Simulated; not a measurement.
# Simulated STM of Zr2CCl2 MXene, 3 layers, AB, part 2 of 4

Wanted: filled- and empty-state images of Zr2CCl2 MXene, 3 layers, AB.

Plane-wave DFT, PBE-D3(BJ), built-in PAW (the session's first sound run).

So far. Step 2 (Relaxing the slab): The lattice constant a goes from 3.289 to 3.407 Å.

### 3. Images and spectra

This step: plane-wave DFT, PBE-D3(BJ), built-in PAW; Tersoff-Hamann images.

In the Tersoff-Hamann model the current follows the density of the states between the Fermi level and the bias, at the tip's place. That density is a faint tail, so the mesh is dense, empty bands are added and converged tightly, and narrow windows give the spectrum.

The cell differs from the one that the last finished run ended in (c 80.199 → 41.357 Å).

File input.yaml:

```yaml
crystal:
  lattice:
    - [3.4071252078, 0.0, 0.0]
    - [-1.7035626039, 2.9506569839, 0.0]
    - [0.0, 0.0, 41.3573283218]
  atoms:
    - { symbol: Cl, position: [0.3333333333, 0.6666666667, 0.2055258486] }
    - { symbol: Zr, position: [0.6666666667, 0.3333333333, 0.2487253306] }
    - { symbol: C, position: [0.0, 0.0, 0.2777397912] }
    - { symbol: Zr, position: [0.3333333333, 0.6666666667, 0.306777925] }
    - { symbol: Cl, position: [0.6666666667, 0.3333333333, 0.3498391428] }
    - { symbol: Cl, position: [0.6666666667, 0.3333333333, 0.4332542429] }
    - { symbol: Zr, position: [0.0, 0.0, 0.4763183324] }
    - { symbol: C, position: [0.3333333333, 0.6666666667, 0.5053308501] }
    - { symbol: Zr, position: [0.6666666667, 0.3333333333, 0.5343463935] }
    - { symbol: Cl, position: [0.0, 0.0, 0.577349924] }
    - { symbol: Cl, position: [0.3333333333, 0.6666666667, 0.6502219848] }
    - { symbol: Zr, position: [0.6666666667, 0.3333333333, 0.6932260264] }
    - { symbol: C, position: [0.0, 0.0, 0.7222622322] }
    - { symbol: Zr, position: [0.3333333333, 0.6666666667, 0.751272055] }
    - { symbol: Cl, position: [0.6666666667, 0.3333333333, 0.7944741514] }
kpoints:
  mp_grid: { grid: [24, 24, 1] }
hamiltonian:
  xc: pbe
  dispersion: d3bj
scf:
  occupations: { method: fermi_dirac, width: 0.05 }
  convergence: { dr2_threshold: 1.0e-09 }
  n_extra_bands: 24
efield:
  axis: 3
  dipole_correction: true
  ramp_position: 0.97
  ramp_width: 0.06
output:
  band_densities:
    - { e_range: [-1.2, 0] }
    - { e_range: [-2.0, 0] }
    - { e_range: [-2.8, 0] }
    - { e_range: [0, 1.2] }
    - { e_range: [0, 2.0] }
    - { e_range: [0, 2.8] }
    - { e_range: [-3.0, -2.8] }
    - { e_range: [-2.8, -2.6] }
    - { e_range: [-2.6, -2.4] }
    - { e_range: [-2.4, -2.2] }
    - { e_range: [-2.2, -2.0] }
    - { e_range: [-2.0, -1.8] }
    - { e_range: [-1.8, -1.6] }
    - { e_range: [-1.6, -1.4] }
    - { e_range: [-1.4, -1.2] }
    - { e_range: [-1.2, -1.0] }
    - { e_range: [-1.0, -0.8] }
    - { e_range: [-0.8, -0.6] }
    - { e_range: [-0.6, -0.4] }
    - { e_range: [-0.4, -0.2] }
    - { e_range: [-0.2, 0.0] }
    - { e_range: [0.0, 0.2] }
    - { e_range: [0.2, 0.4] }
    - { e_range: [0.4, 0.6] }
    - { e_range: [0.6, 0.8] }
    - { e_range: [0.8, 1.0] }
    - { e_range: [1.0, 1.2] }
    - { e_range: [1.2, 1.4] }
    - { e_range: [1.4, 1.6] }
    - { e_range: [1.6, 1.8] }
    - { e_range: [1.8, 2.0] }
    - { e_range: [2.0, 2.2] }
    - { e_range: [2.2, 2.4] }
    - { e_range: [2.4, 2.6] }
    - { e_range: [2.6, 2.8] }
    - { e_range: [2.8, 3.0] }
  band_residual_tolerance: 0.0001
  dos: { projected: true, e_range: [-5, 4] }
  write_potential: true
  write_density: true
  volumetric_format: npy
```

Launch:

```
dft run input.yaml --threads 8 --pin off --max-ram 12288MiB --backend cpu --events-out ev --progress --plain --runs-dir out
```

Numbers of over 12 decimals in the logs are rounded to 6 here.

The program printed:

```text
[...]
Crystal: 15 atoms, lattice volume = 415.776 Å³
Basis set: ecut = 420 eV, 8155 PW (Γ)
Bands: 87, of which v1, the nominal top of the filled ones, is band 63 counted from 1 (62 counted from 0)
Symmetry: 6 space group operations
[...]
k-points: 61 of 576 (time reversal used)
[...]
SCF iter   1: F=—  HF=-32360.234328 eV  |F-HF|=—  |Δ(HF+E_count)|=         —  Δρ=3.02e-3  dr2=2.86e-1  ethr=1.77e-3  p=-0.000 e·Å  D=-1.26e-5 V/Å  ΔV_dip=0.00 eV  dr2_dipole=1.50e-2  V_vac-E_F(+/−)=4.80/4.80 eV  ⟨swp⟩=6.2  Hψ=22113  notcnv=0  defer=350
efield: sawtooth ramp at fractional position 0.9700 (set: `efield.ramp_position`, or a place that a band, a saddle search or an elastic batch's reference lends), width 0.0600; the density the first Hamiltonian is built on has a dipole p = -0.000 e·Å; the dipole correction subtracts the counter field D = -1.26e-5 V/Å, which shifts the + side's vacuum level by +0.00 eV against the − side's; the planar-averaged density in the ramp window peaks in size at 2.4e-5 e/Å³
[...]
SCF iter   2: F=—  HF=-32360.272674 eV  |F-HF|=—  |Δ(HF+E_count)|=   3.83e-2  Δρ=5.33e-3  dr2=3.17e-1  ethr=2.27e-4  p=-0.002 e·Å  D=-8.55e-4 V/Å  ΔV_dip=0.04 eV  dr2_dipole=7.25e-4  V_vac-E_F(+/−)=3.85/3.81 eV  ⟨swp⟩=3.0  Hψ=9467  notcnv=0  defer=776
[...]
SCF iter  10: F=-32360.212844 eV  HF=-32360.212844 eV  |F-HF|=2.84e-10  |Δ(HF+E_count)|=   3.05e-9  Δρ=3.66e-7  dr2=6.57e-10  ethr=1.00e-12  p=-0.000 e·Å  D=-4.35e-5 V/Å  ΔV_dip=0.00 eV  dr2_dipole=1.24e-12  V_vac-E_F(+/−)=4.22/4.22 eV  ⟨swp⟩=18.9  Hψ=25798  notcnv=0
SCF 1 converged in 10 iterations: F = -32360.212844 eV  dr2 = 6.57e-10
[...]
NSCF: frozen V_eff on 11 k-points
efield: sawtooth ramp at fractional position 0.9700 (kept from the solve that this one continues, or follows in the run), width 0.0600; the density the first Hamiltonian is built on has a dipole p = -0.000 e·Å; the dipole correction subtracts the counter field D = -4.35e-5 V/Å, which shifts the + side's vacuum level by +0.00 eV against the − side's; the planar-averaged density in the ramp window peaks in size at 2.1e-7 e/Å³
[...]
SCF converged after 10 iterations
Free energy (F): -32360.212844 eV
[...]
Internal energy: -32360.180818 eV  (E = F + TS)
E sigma→0 (E₀):  -32360.196831 eV
Entropy (-TS):   -0.032026 eV (-2.135 meV/atom)
Fermi energy:    5.870085 eV
Dipole field:    D = -0.000042 V/Å  (p = -0.000098 e·Å, saw-weighted, corrected)
Work function:   Φ+ = 4.2245 eV   Φ− = 4.2227 eV
Levels:          The Fermi level and band energies are counted from a zero that moves with the ramp; work functions are not
[...]
--- Band table (eV; the first three rows and the last of 61) ---
  k-point 0: bands = [... 59 lower, 3.1724, 5.8674, 5.8674, 5.8702, 5.8702, 5.8708, 5.8708, 6.2818, ... 20 higher]
  k-point 1: bands = [... 59 lower, 3.1522, 5.8166, 5.8191, 5.8200, 5.9061, 5.9087, 5.9094, 6.2954, ... 20 higher]
  k-point 2: bands = [... 59 lower, 3.0991, 5.6640, 5.6663, 5.6677, 6.0182, 6.0203, 6.0215, 6.3450, ... 20 higher]
  k-point 60: bands = [... 59 lower, 2.8533, 6.3888, 6.3895, 6.3925, 6.7671, 6.8226, 6.8233, 6.8297, ... 20 higher]
--- Band densities, each state counted as filled ---
  window                                       electrons  max residual (eV)  cut levels
  e_range: [-1.2, 0]                            3.625000             4.2e-6           0
  e_range: [-2, 0]                              5.604167             4.2e-6           0
  e_range: [-2.8, 0]                            6.270833             4.2e-6           0
  e_range: [0, 1.2]                             5.281250             4.5e-5           0
  e_range: [0, 2]                               9.322917             4.5e-5           0
  e_range: [0, 2.8]                            22.718750             3.6e-5           0
  e_range: [-3, -2.8]                           1.927083             1.3e-6           0
  e_range: [-2.8, -2.6]                         0.343750             1.5e-6           0
  e_range: [-2.6, -2.4]                         0.000000                  -           0
  e_range: [-2.4, -2.2]                         0.010417             1.3e-6           0
  e_range: [-2.2, -2]                           0.312500             2.9e-6           0
  e_range: [-2, -1.8]                           0.270833             3.2e-6           0
  e_range: [-1.8, -1.6]                         0.541667             3.2e-6           0
  e_range: [-1.6, -1.4]                         0.562500             3.2e-6           0
  e_range: [-1.4, -1.2]                         0.604167             1.9e-6           0
  e_range: [-1.2, -1]                           0.708333             2.0e-6           0
  e_range: [-1, -0.8]                           0.708333             2.0e-6           0
  e_range: [-0.8, -0.6]                         0.750000             2.3e-6           0
  e_range: [-0.6, -0.4]                         0.604167             2.1e-6           0
  e_range: [-0.4, -0.2]                         0.375000             2.1e-6           0
  e_range: [-0.2, 0]                            0.479167             4.2e-6           0
  e_range: [0, 0.2]                             1.041667             3.1e-5           0
  e_range: [0.2, 0.4]                           0.895833             3.6e-5           0
  e_range: [0.4, 0.6]                           1.010417             4.5e-5           0
  e_range: [0.6, 0.8]                           0.770833             3.2e-5           0
  e_range: [0.8, 1]                             0.930556             3.5e-5           0
  e_range: [1, 1.2]                             0.631944             3.4e-5           0
  e_range: [1.2, 1.4]                           0.687500             3.1e-5           0
  e_range: [1.4, 1.6]                           0.812500             2.5e-5           0
  e_range: [1.6, 1.8]                           0.645833             2.9e-5           0
  e_range: [1.8, 2]                             1.895833             3.2e-5           0
  e_range: [2, 2.2]                             2.888889             3.3e-5           0
  e_range: [2.2, 2.4]                           4.006944             3.5e-5           0
  e_range: [2.4, 2.6]                           3.416667             3.3e-5           0
  e_range: [2.6, 2.8]                           3.083333             3.5e-5           0
  e_range: [2.8, 3]                             2.937500             3.4e-5           0
```

Run time: 1.8 min. Hardware: 8 threads of Arm Neoverse N1, shared host; peak memory 3.4 GiB; 14 min of CPU time.

This step gave:

```yaml
energy_at_zero_smearing: -32360.1968 eV
work_function_upper_face: 4.224 eV
dipole_along_the_normal: -9.76e-5 e·Å
decay_constant_at_minus_1p2_v: 1.289 Å⁻¹
decay_constant_at_minus_2_v: 1.314 Å⁻¹
decay_constant_at_minus_2p8_v: 1.317 Å⁻¹
decay_constant_at_plus_1p2_v: 1.036 Å⁻¹
decay_constant_at_plus_2_v: 0.9066 Å⁻¹
decay_constant_at_plus_2p8_v: 0.9006 Å⁻¹
```

Tip height over the top atom over a1 and a2. Constant current at the density 1.793e-04 e/Å^3, sample bias +2.8 V.

Values in Å, 12 rows by 16 columns, each cell a mean:
```
3.480 3.481 3.484 3.486 3.490 3.492 3.494 3.495 3.495 3.494 3.491 3.489 3.486 3.483 3.481 3.480
3.484 3.484 3.483 3.483 3.482 3.482 3.482 3.482 3.482 3.482 3.483 3.484 3.484 3.484 3.485 3.485
3.491 3.488 3.483 3.479 3.476 3.473 3.473 3.474 3.476 3.479 3.484 3.487 3.491 3.493 3.494 3.493
3.497 3.491 3.483 3.477 3.471 3.469 3.470 3.473 3.479 3.485 3.493 3.499 3.504 3.506 3.505 3.503
3.502 3.493 3.483 3.476 3.471 3.470 3.474 3.480 3.491 3.499 3.509 3.515 3.519 3.519 3.516 3.511
3.504 3.494 3.483 3.477 3.474 3.476 3.484 3.493 3.506 3.515 3.524 3.530 3.532 3.530 3.524 3.516
3.503 3.493 3.483 3.479 3.480 3.486 3.496 3.507 3.520 3.529 3.537 3.540 3.539 3.535 3.526 3.516
3.499 3.490 3.484 3.483 3.487 3.495 3.508 3.519 3.531 3.538 3.543 3.544 3.540 3.534 3.523 3.512
3.493 3.487 3.484 3.486 3.494 3.503 3.516 3.526 3.536 3.541 3.543 3.541 3.535 3.527 3.515 3.504
3.487 3.483 3.484 3.489 3.498 3.507 3.518 3.526 3.533 3.536 3.536 3.532 3.523 3.515 3.504 3.495
3.482 3.481 3.484 3.489 3.498 3.506 3.515 3.520 3.524 3.525 3.522 3.517 3.509 3.501 3.492 3.486
3.479 3.480 3.484 3.489 3.495 3.501 3.506 3.509 3.511 3.510 3.506 3.502 3.495 3.490 3.484 3.480
```
Columns: a1 from 0 to 0.958; rows upwards: a2 from 0 to 0.958.

Tip height over the top atom over a1 and a2. Constant current at the density 8.560e-05 e/Å^3, sample bias +2 V.

Ten even steps from '0' (3.470 Å) to '9' (3.545 Å):
```
011112233333333332211110
111112222223222222111111
111111111222211111111111
111111111111111111111111
222111100000011112222222
322111000000011122333333
332110000000011233344443
332110000000112334455544
432210000001223455666655
432210000012234566676665
433210000123345677777765
432210001223466788888766
432111111234667889988766
432111112345678999998765
432111123456789999998765
332111233567889999988765
322112234567899999987654
321112334667899999876643
211112345677889988776543
111112345667888887665432
111112345667777776654321
111112344566666665443211
001112334555665554332111
001112333444444433321110
```
Columns: a1 from 0 to 0.958; rows upwards: a2 from 0 to 0.958.

Tip height over the top atom over a1 and a2. Constant current at the density 3.159e-06 e/Å^3, sample bias -1.2 V.

Values in Å, 12 rows by 16 columns, each cell a mean:
```
3.49 3.49 3.48 3.48 3.47 3.47 3.47 3.47 3.47 3.47 3.47 3.48 3.48 3.49 3.49 3.49
3.49 3.48 3.47 3.46 3.44 3.43 3.42 3.42 3.43 3.43 3.45 3.46 3.48 3.49 3.50 3.50
3.49 3.48 3.45 3.43 3.40 3.39 3.38 3.39 3.40 3.42 3.45 3.47 3.49 3.50 3.51 3.51
3.49 3.47 3.43 3.40 3.37 3.36 3.37 3.38 3.41 3.44 3.48 3.50 3.52 3.53 3.53 3.52
3.49 3.46 3.42 3.39 3.37 3.37 3.39 3.41 3.45 3.48 3.52 3.54 3.55 3.55 3.54 3.52
3.49 3.46 3.42 3.40 3.39 3.40 3.43 3.46 3.50 3.53 3.55 3.57 3.57 3.57 3.55 3.53
3.49 3.47 3.44 3.42 3.43 3.44 3.48 3.51 3.54 3.56 3.58 3.59 3.59 3.58 3.55 3.53
3.49 3.47 3.45 3.45 3.46 3.48 3.52 3.54 3.57 3.58 3.59 3.60 3.59 3.58 3.55 3.53
3.49 3.48 3.47 3.48 3.49 3.51 3.54 3.56 3.58 3.59 3.59 3.59 3.58 3.56 3.54 3.52
3.49 3.49 3.49 3.50 3.51 3.53 3.55 3.56 3.57 3.58 3.58 3.57 3.56 3.54 3.52 3.51
3.49 3.49 3.50 3.50 3.52 3.53 3.54 3.55 3.55 3.55 3.55 3.54 3.53 3.52 3.51 3.50
3.49 3.49 3.49 3.50 3.50 3.51 3.51 3.51 3.51 3.51 3.51 3.51 3.50 3.50 3.49 3.49
```
Columns: a1 from 0 to 0.958; rows upwards: a2 from 0 to 0.958.

Tip height over the top atom over a1 and a2. Constant current at the density 3.970e-06 e/Å^3, sample bias -2 V.

Ten even steps from '_' (3.34 Å) to '@' (3.61 Å):
```
++++++++++++++++++++++++++++++++++++++++++++++++
++++++++++==========================++++++++++++
++++++++====--------------------====++++++++++++
++++++====----::::::::::::::----====++++++++**++
++++====----::............::----====++++********
++++==----::....______....::----==++++**********
++++==--::....________....::--==++++************
++++==--::..__________..::--==++++**##########**
**++==--::..________..::--==++****############**
**++==--::..______..::--==++****####%%%%%%####**
**++==--::........::--==++****##%%%%%%%%%%%%##**
**++==--::......::--==++****##%%%%@@@@@@%%%%##**
**++==--::::::::--==++****##%%%%@@@@@@@@%%%%##**
**++==----------==++****##%%@@@@@@@@@@@@@@%%##**
**++==--------==++****##%%%%@@@@@@@@@@@@%%%%##**
++++==========++++**##%%%%@@@@@@@@@@@@@@%%%%##**
++++========++++**####%%@@@@@@@@@@@@@@@@%%####**
++++++++++++++**####%%%%@@@@@@@@@@@@@@%%%%####**
++++++++++++****####%%%%@@@@@@@@@@@@%%%%####****
++++++++++******####%%%%%%%%@@%%%%%%%%####******
++++++++++******######%%%%%%%%%%%%######******++
++++++++********######################********++
++++++++++********************************++++++
++++++++++++++++++**************++++++++++++++++
```
Columns: a1 from 0 to 0.958; rows upwards: a2 from 0 to 0.958.

Density over a1 and a2. Constant height 3.5 Å over the top atom, sample bias +1.2 V.

Values in units of 1e-5 e/Å³, 12 rows by 16 columns, each cell a mean:
```
1.5 1.6 1.6 1.6 1.6 1.6 1.6 1.6 1.6 1.6 1.6 1.6 1.6 1.6 1.6 1.5
1.6 1.6 1.6 1.6 1.5 1.5 1.5 1.5 1.5 1.5 1.6 1.6 1.6 1.6 1.6 1.6
1.6 1.6 1.6 1.5 1.5 1.5 1.5 1.5 1.5 1.5 1.6 1.6 1.6 1.6 1.6 1.6
1.6 1.6 1.5 1.5 1.5 1.5 1.5 1.5 1.5 1.6 1.6 1.6 1.7 1.7 1.7 1.6
1.6 1.6 1.5 1.5 1.5 1.5 1.5 1.5 1.6 1.6 1.7 1.7 1.7 1.7 1.7 1.7
1.6 1.6 1.5 1.5 1.5 1.5 1.6 1.6 1.7 1.7 1.7 1.8 1.8 1.8 1.7 1.7
1.6 1.6 1.5 1.5 1.5 1.6 1.6 1.7 1.7 1.8 1.8 1.8 1.8 1.8 1.8 1.7
1.6 1.6 1.6 1.5 1.6 1.6 1.7 1.7 1.8 1.8 1.9 1.9 1.8 1.8 1.7 1.7
1.6 1.6 1.6 1.6 1.6 1.6 1.7 1.8 1.8 1.8 1.8 1.8 1.8 1.8 1.7 1.7
1.6 1.6 1.6 1.6 1.6 1.7 1.7 1.8 1.8 1.8 1.8 1.8 1.7 1.7 1.6 1.6
1.6 1.6 1.6 1.6 1.6 1.7 1.7 1.7 1.7 1.7 1.7 1.7 1.7 1.6 1.6 1.6
1.5 1.5 1.6 1.6 1.6 1.6 1.7 1.7 1.7 1.7 1.7 1.6 1.6 1.6 1.6 1.6
```
Columns: a1 from 0 to 0.958; rows upwards: a2 from 0 to 0.958.

Table of local density of states 4 A over the top atom by energy, zero at the Fermi level; values in e/(Å³ eV):

| energy (eV) | mean over the cell | over Cl (atom 15) | over Zr (atom 14) |
| --- | --- | --- | --- |
| -2.90 | 9.0e-8 | 9.0e-8 | 8.4e-8 |
| -2.70 | 1.1e-8 | 1.1e-8 | 1.1e-8 |
| -2.50 | 0 | 0 | 0 |
| -2.30 | 1.3e-9 | 2.6e-9 | 3.0e-11 |
| -2.10 | 5.1e-8 | 9.5e-8 | 7.5e-9 |
| -1.90 | 6.9e-8 | 1.1e-7 | 2.9e-8 |
| -1.70 | 1.7e-7 | 2.6e-7 | 7.8e-8 |
| -1.50 | 2.9e-7 | 3.9e-7 | 1.8e-7 |
| -1.30 | 4.4e-7 | 5.6e-7 | 3.3e-7 |
| -1.10 | 6.7e-7 | 8.1e-7 | 5.2e-7 |
| -0.90 | 1.0e-6 | 1.2e-6 | 8.7e-7 |
| -0.70 | 1.3e-6 | 1.5e-6 | 1.1e-6 |
| -0.50 | 8.8e-7 | 1.1e-6 | 7.2e-7 |
| -0.30 | 2.8e-7 | 3.9e-7 | 1.9e-7 |
| -0.10 | 1.9e-7 | 2.8e-7 | 8.4e-8 |
| 0.10 | 8.5e-7 | 9.2e-7 | 7.5e-7 |
| 0.30 | 1.3e-6 | 1.5e-6 | 1.1e-6 |
| 0.50 | 5.8e-6 | 6.3e-6 | 5.5e-6 |
| 0.70 | 7.4e-6 | 8.0e-6 | 7.1e-6 |
| 0.90 | 6.9e-6 | 7.5e-6 | 6.6e-6 |
| 1.10 | 6.6e-6 | 7.0e-6 | 6.4e-6 |
| 1.30 | 8.3e-6 | 8.8e-6 | 8.1e-6 |
| 1.50 | 8.5e-6 | 9.2e-6 | 8.3e-6 |
| 1.70 | 2.1e-5 | 2.2e-5 | 2.1e-5 |
| 1.90 | 1.1e-4 | 1.1e-4 | 1.0e-4 |
| 2.10 | 6.3e-5 | 6.7e-5 | 6.0e-5 |
| 2.30 | 3.7e-5 | 4.1e-5 | 3.5e-5 |
| 2.50 | 4.1e-5 | 4.2e-5 | 4.0e-5 |
| 2.70 | 4.9e-5 | 5.0e-5 | 4.9e-5 |
| 2.90 | 6.2e-5 | 6.3e-5 | 6.2e-5 |

States from -2 to 0 eV. Planar mean of the window's density against height over the top atom:

| height over the top atom (Å) | planar mean of the window's density (e/Å³) |
| --- | --- |
| 1.50 | 7.1e-4 |
| 1.75 | 3.7e-4 |
| 2.00 | 2.0e-4 |
| 2.25 | 1.0e-4 |
| 2.50 | 5.4e-5 |
| 2.75 | 2.8e-5 |
| 3.00 | 1.5e-5 |
| 3.25 | 7.7e-6 |
| 3.50 | 4.0e-6 |
| 3.75 | 2.1e-6 |
| 4.00 | 1.1e-6 |
| 4.25 | 5.5e-7 |
| 4.50 | 2.9e-7 |
| 4.75 | 1.5e-7 |
| 5.00 | 7.8e-8 |
| 5.25 | 4.1e-8 |
| 5.50 | 2.1e-8 |
| 5.75 | 1.1e-8 |
| 6.00 | 5.9e-9 |
| 6.25 | 3.2e-9 |
| 6.50 | 1.7e-9 |
| 6.75 | 8.9e-10 |

Projected DOS per atom over height of the atomic layer and energy from the Fermi level. Layers: Cl Zr C Zr Cl Cl Zr C Zr Cl Cl Zr C Zr Cl from below.

Ten even steps from '0' (0.00 states/eV) to '9' (2.82 states/eV), each cell a mean:
```
050500505005050
070700707007070
081800818008180
071700717007170
020200202002020
010100101001010
010100101001010
020200202002020
020200202002020
000000000000000
010100101001010
010100101001010
010100101001010
010100101001010
000000000000000
000000000000000
126211262112621
049311494113940
227311262113722
101011010110101
510044000440015
610177101771016
```
Columns: height of the atomic layer (Å) from 8.5 to 32.9 (not evenly spaced); rows upwards: energy from the Fermi level (eV) from -4.97 to 3.43.

Band density in the ca plane at fractional y = 0.667, with atoms of Cl and Zr and C within 0.2 Å of it.

Ten steps, logarithmic in the rise over the least value, from '0' (0.000 Å⁻³) to '9' (0.066 Å⁻³), each cell a mean:
```
88975344432111123468887677776533333210000000
89974245432111112468986667776533443210000000
78886444332112233457887777887543332210000000
77776532221123455435788777998654322100000000
76666421111135676534677788999864311000000000
76665420001236764534677889899975310000000000
76665421011235766534677889899875310000000000
77776531111124566435788778999754321100000000
77876433322112344446887777888643332110000000
```
Columns run along c (16.0 Å, from fractional 0.51 to 0.90 of the cell), rows up along a (3.4 Å). Atoms in or near the plane, at fractional coordinates: Cl at (0.65, 0.33), Zr at (0.75, 0.33).

Band density in the ca plane at fractional y = 0.667, with atoms of Cl and Zr and C within 0.2 Å of it.

Ten steps, logarithmic in the rise over the least value, from '0' (0.000 Å⁻³) to '9' (0.097 Å⁻³), each cell a mean:
```
88975344432111123468887677776543433210000000
89974345442111123578986677776543443210000000
78886444432112233457887777887543332210000000
77776532221123555445788778998754322100000000
76666531011135676534678888999875321000000000
76666531001246764534678899899985311000000000
76666531001236766534678889899975321000000000
77776532111134666535788888999764321100000000
77876543322112344456887777888644332110000000
```
Columns run along c (16.0 Å, from fractional 0.51 to 0.90 of the cell), rows up along a (3.4 Å). Atoms in or near the plane, at fractional coordinates: Cl at (0.65, 0.33), Zr at (0.75, 0.33).

(Part 2 of 4 ends here.)

[Logs are printed without paths, hosts, clocks, repeated set-up lines and the standing remarks that a program may print on its own settings, such as how far it seeks lower states.]

[Hosts, paths, dates, database ids (printed as entryN), source tags and the programs' standing remarks are cut or masked in the printed files.]
